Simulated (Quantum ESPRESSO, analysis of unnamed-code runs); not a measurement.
Computed results, one entry a study.

## BN (F-43m):Be_B (−1), modes by finite differences (Quantum ESPRESSO)

The cell holds 128 atoms: 63 B, 64 N and 1 Be. Its edges and angles: a = 10.251 Å, b = 10.251 Å, c = 10.251 Å, α = 60.0°, β = 60.0°, γ = 60.0°. It derives from BN. Nearest the centre at fractional (0.500, 0.500, 0.500): Be85 at 0.00 Å, N86 at 1.66 Å, N54 at 1.66 Å, N78 at 1.66 Å, N84 at 1.66 Å, B87 at 2.56 Å, B93 at 2.56 Å, B117 at 2.56 Å. The cell carries charge −1.

* method: Quantum ESPRESSO plane-wave DFT, PBE, GBRV 1.5 PBE potentials; relaxation of all atoms of a defect supercell at fixed charge in a uniform background (and 2 further levels or steps)
* program: Quantum ESPRESSO 7.5 and analysis of the unnamed code runs 0.2.0
* settings of one run: cutoff 612.256 eV, 265 bands, valence N: 5.0, Be: 4.0, B: 3.0 e, potential kinds N: us, Be: us, B: us
* cost: 31 runs, 31 min in all on 4 MPI ranks of Arm Neoverse V1, shared host (the runs of this entry)
* notes: The cell carries charge −1 in a uniform background. Limits: harmonic modes at zero temperature, one cell at the zone centre, and PBE’s own bond lengths, which move frequencies by a few per cent; hydrogen in a bridge or a short hydrogen bond is strongly anharmonic, and modes on the outer displaced atoms depend on the cut.
* atoms displaced: 5
* highest modes: 968 (3 modes), 889 (5 modes), 863, 838 (3 modes) cm⁻¹
* highest mode lies on: Be85, share 0.55

The highest mode lies at 968 cm⁻¹, with a share of 0.55 on Be85. In the relaxed cell the nearest neighbours of Be85 are N84 at 1.66 Å, N78 at 1.66 Å and N86 at 1.66 Å.

[Hosts, paths, dates, database ids (printed as entryN), source tags and the programs' standing remarks are cut or masked in the printed files.]
